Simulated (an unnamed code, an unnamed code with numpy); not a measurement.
# Carriers in LuAs (invented, zincblende type), part 3 of 3

Aim: where do the bands of LuAs (invented, zincblende type) have their extrema, how heavy are electrons and holes, and what Seebeck coefficient follows?

unnamed code; DFT LDA, scalar-relativistic, plane waves, PAW.

So far, gap on the ground-state mesh (eV): step 2 (a first look on a coarse mesh) 1.04; step 3 (rough relaxation) 1.47; step 5 (tighter thresholds) 1.47; step 7 (curvature at the band edges) 1.47.

## Step 8: Transport from the interpolated bands (continued)

Rigid bands, constant relaxation time; rows that the mesh does not resolve are left out; x, y and z agree. Transport, by row, the first 40 of 48 rows:

```
T (K)  doping (cm^-3, + holes)  mu - E_VBM (eV)  S x (uV/K)  sigma/tau x (1/(Ω m s))  kappa_e/tau x (W/(m K s))  S² sigma/tau x (W/(m K² s))  R_H, B along z (cm³/C)  Lorenz number (1e-8 V²/K²)  conductivity mass (m_e)  minority/majority carriers  mean S with tau ~ 1/DOS (uV/K)
  300                 -1.00e21            1.578       -92.4                  2.35e19                    1.59e14                      2.01e11                -0.00495                        2.25                      1.2                    1.20e-27                           -61.9
  300                 -3.00e20            1.504      -172.3                  6.53e18                    3.95e13                      1.94e11                 -0.0181                        2.01                     1.29                    7.20e-26                          -142.2
  300                 -1.00e20            1.463      -261.2                  2.09e18                    1.21e13                      1.43e11                 -0.0558                        1.92                     1.35                    1.10e-24                          -228.5
  300                 -3.00e19            1.427      -362.9                  6.17e17                    3.51e12                      8.12e10                  -0.188                         1.9                     1.37                    1.40e-23                          -327.9
  300                 -1.00e19            1.397      -456.9                  2.05e17                    1.16e12                      4.27e10                  -0.565                        1.89                     1.38                    1.30e-22                          -421.1
  300                 -3.00e18            1.366      -560.5                  6.13e16                    3.47e11                      1.92e10                   -1.88                        1.89                     1.38                    1.50e-21                          -524.3
  300                 -1.00e18            1.337      -655.1                  2.04e16                    1.15e11                       8.76e9                   -5.66                        1.88                     1.38                    1.40e-20                          -618.8
  300                 -1.00e17            1.278      -853.4                  2.04e15                    1.15e10                       1.49e9                   -56.6                        1.88                     1.38                    1.40e-18                          -817.2
  300                  1.00e17           0.2142       929.3                  1.34e15                     7.32e9                       1.16e9                     109                        1.82                      2.1                    1.40e-18                           862.6
  300                  1.00e18           0.1546       730.9                  1.34e16                    7.32e10                       7.16e9                    10.9                        1.82                      2.1                    1.40e-20                           664.2
  300                  3.00e18           0.1262       636.3                  4.02e16                    2.20e11                      1.63e10                    3.62                        1.82                      2.1                    1.50e-21                           569.6
  300                  1.00e19           0.0949       532.7                  1.34e17                    7.32e11                      3.80e10                    1.09                        1.82                      2.1                    1.30e-22                           466.1
  300                  3.00e19           0.0661       438.6                  4.01e17                    2.19e12                      7.71e10                   0.363                        1.82                     2.11                    1.50e-23                           372.1
  300                  1.00e20           0.0336       336.7                  1.33e18                    7.31e12                      1.50e11                   0.109                        1.84                     2.12                    1.30e-24                           270.6
  300                  3.00e20           0.0014       247.3                  3.90e18                    2.19e13                      2.38e11                  0.0368                        1.87                     2.17                    1.20e-25                             182
  300                  1.00e21          -0.0416       159.4                  1.22e19                    7.11e13                      3.09e11                  0.0114                        1.95                     2.32                    6.80e-27                            96.9
  600                 -1.00e21            1.559      -157.4                  2.39e19                    2.83e14                      5.91e11                -0.00462                        1.98                     1.18                    1.10e-13                            -125
  600                 -3.00e20            1.465      -251.4                  6.92e18                    7.95e13                      4.37e11                 -0.0164                        1.91                     1.22                    2.30e-12                          -213.2
  600                 -1.00e20            1.399      -343.4                  2.27e18                    2.57e13                      2.68e11                 -0.0501                        1.89                     1.24                    2.40e-11                          -303.9
  600                 -3.00e19            1.334      -446.3                  6.78e17                    7.63e12                      1.35e11                  -0.168                        1.87                     1.25                    2.90e-10                          -406.3
  600                 -1.00e19            1.276      -540.7                  2.26e17                    2.53e12                      6.60e10                  -0.505                        1.87                     1.25                     2.60e-9                          -500.5
  600                 -3.00e18            1.213      -644.4                  6.77e16                    7.59e11                      2.81e10                   -1.69                        1.87                     1.25                     3.00e-8                          -604.1
  600                 -1.00e18            1.156      -739.1                  2.26e16                    2.53e11                      1.23e10                   -5.06                        1.87                     1.25                     2.70e-7                          -698.8
  600                 -1.00e17            1.037      -937.4                  2.26e15                    2.54e10                       1.98e9                   -50.6                        1.88                     1.25                     2.70e-5                          -897.2
  600                  1.00e17           0.4927        1026                  1.06e15                    1.00e10                       1.12e9                     124                        1.58                     2.66                     2.70e-5                           966.3
  600                  1.00e18           0.3737       827.8                  1.06e16                    9.72e10                       7.26e9                    12.4                        1.53                     2.66                     2.70e-7                           768.4
  600                  3.00e18           0.3168       733.2                  3.18e16                    2.91e11                      1.71e10                    4.15                        1.53                     2.66                     3.00e-8                           673.8
  600                  1.00e19           0.2545       629.5                  1.06e17                    9.71e11                      4.19e10                    1.24                        1.53                     2.66                     2.70e-9                           570.1
  600                  3.00e19           0.1975         535                  3.17e17                    2.91e12                      9.08e10                   0.415                        1.53                     2.66                    2.90e-10                           475.7
  600                  1.00e20           0.1345       431.8                  1.05e18                    9.68e12                      1.96e11                   0.125                        1.53                     2.68                    2.60e-11                           372.9
  600                  3.00e20           0.0756       338.6                  3.13e18                    2.89e13                      3.58e11                  0.0418                        1.54                      2.7                    2.80e-12                             281
  600                  1.00e21           0.0061       239.6                  1.01e19                    9.41e13                      5.77e11                  0.0128                        1.56                      2.8                    2.20e-13                           186.7
  900                 -1.00e21            1.529      -196.2                  2.41e19                    3.81e14                      9.28e11                -0.00432                        1.76                     1.17                     7.50e-9                          -172.5
  900                 -3.00e20            1.409      -295.7                  7.11e18                    1.11e14                      6.22e11                 -0.0151                        1.73                     1.19                     1.20e-7                          -264.9
  900                 -1.00e20            1.317      -389.2                  2.36e18                    3.65e13                      3.57e11                 -0.0459                        1.72                      1.2                     1.20e-6                          -356.5
  900                 -3.00e19             1.22      -492.5                  7.05e17                    1.09e13                      1.71e11                  -0.154                        1.72                      1.2                     1.30e-5                          -459.2
  900                 -1.00e19            1.134      -586.9                  2.35e17                    3.67e12                      8.09e10                  -0.461                        1.74                      1.2                     1.20e-4                          -553.5
  900                 -3.00e18            1.041      -689.6                  7.06e16                    1.23e12                      3.36e10                   -1.53                        1.93                      1.2                      0.0014                          -656.8
  900                 -1.00e18           0.9564      -775.1                  2.39e16                    7.75e11                      1.43e10                    -4.5                        3.61                     1.19                       0.012                          -748.4
  900                 -1.00e17           0.8186      -655.8                  4.67e15                    2.15e12                       2.01e9                   -16.3                        51.1                        -                        0.42                          -821.9
```

Mean of the diagonal. Table of Seebeck coefficient by p-type doping:

```csv
p-type doping (cm^-3),300 K (μV/K),600 K (μV/K),900 K (μV/K)
1.0e17,929,1026,-34
1.0e18,731,828,812
3.0e18,636,733,772
1.0e19,533,630,675
3.0e19,439,535,581
1.0e20,337,432,477
3.0e20,247,339,383
1.0e21,159,240,281
```

Table of density of states by energy, zero at the valence-band maximum; read off at these points:

| energy (eV) | density of states (states/eV/cell) |
| --- | --- |
| -1.40 | 0.938 |
| -1.20 | 1.20 |
| -1.00 | 1.58 |
| -0.80 | 2.05 |
| -0.60 | 5.64 |
| -0.40 | 4.56 |
| -0.20 | 4.36 |
| 0.00 | 0.169 |
| 0.20 | 0 |
| 0.40 | 0 |
| 0.60 | 0 |
| 0.80 | 0 |
| 1.00 | 0 |
| 1.20 | 0 |
| 1.40 | 0 |
| 1.60 | 0.784 |
| 1.70 | 1.23 |
| 1.80 | 1.20 |
| 2.00 | 1.07 |
| 2.20 | 0.996 |
| 2.40 | 1.01 |
| 2.60 | 1.04 |
| 2.80 | 1.04 |

Settings: bands on 14×14×14 points, 692 star functions (5 a point), sums on 90×90×90; no shift of the gap.

The thermal density-of-states mass of electrons, 3.2 mₑ, agrees with 3.7 mₑ from the curvature and the valley count.

## Step 9: Results

| Item | Value |
| --- | --- |
| gap | 1.466 eV, direct |
| valence-band maximum | k = (0, -0.5, -0.5) |
| conduction-band minimum | k = (0, -0.5, -0.5) |
| electron masses (mₑ) | 1.65, 1.84, 1.84 |
| electron valleys | 3 |
| hole valleys | 3 |
| hole masses along [100], from the top branch down (mₑ) | 1.4, 1.4 |
| hole masses along [111], from the top branch down (mₑ) | 2.34, 0.443 |
| Seebeck coefficient at 300 K, n-type 1e19 cm⁻³ (x, y, z) | -457, -457, -457 µV/K |
| Seebeck coefficient at 300 K, p-type 1e19 cm⁻³ (x, y, z) | 533, 533, 533 µV/K |

**Reading.** LuAs (invented, zincblende type) has a direct gap of 1.47 eV at this level, from k = (0, -0.5, -0.5) to k = (0, -0.5, -0.5), with conductivity masses of 1.8 mₑ (from the curvature) for electrons and 2.1 mₑ (thermal average) for holes. The conduction valley is nearly isotropic. The valence top is 2-fold degenerate, so holes have several branches whose masses depend on direction. At 1e20 cm⁻³ and 300 K the power factor over τ is about equal for electrons and holes. At low doping and high temperature, carriers excited across this gap cut the Seebeck coefficient and raise the Lorenz number. Between 1e17 and 1e18 cm⁻³ the Seebeck coefficient of holes falls by 198 µV/K, the (k/e) ln 10 = 198 µV/K a decade of a non-degenerate gas. Semilocal functionals usually give gaps that are too small, and light masses that are too light along with them. Spin–orbit coupling is left out, which can shift and split bands of the heavier elements. The structure was built on a prototype and is not known to exist; its stability against other structures was not tested.

Wall times in the study that this comes from, which may hold more runs than are used here (unnamed code, LDA, LuAs, 2 atoms, cutoff 420 eV), all on 1 × NVIDIA GB200 (shared by up to 2 runs) with 16 threads of Arm Neoverse V2, shared host:

| run | k-mesh | dense mesh | runs | wall time |
| --- | --- | --- | --- | --- |
| SCF | 4×4×4 | – | 1 | 2 s |
| cell relaxation | 6×6×6 | – | 1 | 4.4 s |
| cell relaxation | 8×8×8 | – | 2 | 2.6 to 3.6 s each |
| SCF, dense-mesh levels and bands, from a saved state | 8×8×8 | 14×14×14 | 1 | 3 s |
| SCF and states at listed k-points, from a saved state | 8×8×8 | – | 1 | 1.9 s |

Each time is that of one step. Some steps read the files of earlier runs, which need not all be listed here.

[Launcher and loader lines and one remark on files are left out of these logs.]

[Logs are printed without paths, hosts, clocks, repeated set-up lines and the standing remarks that a program may print on its own settings, such as how far it seeks lower states.]

[Hosts, paths, dates, database ids (printed as entryN), source tags and the programs' standing remarks are cut or masked in the printed files.]
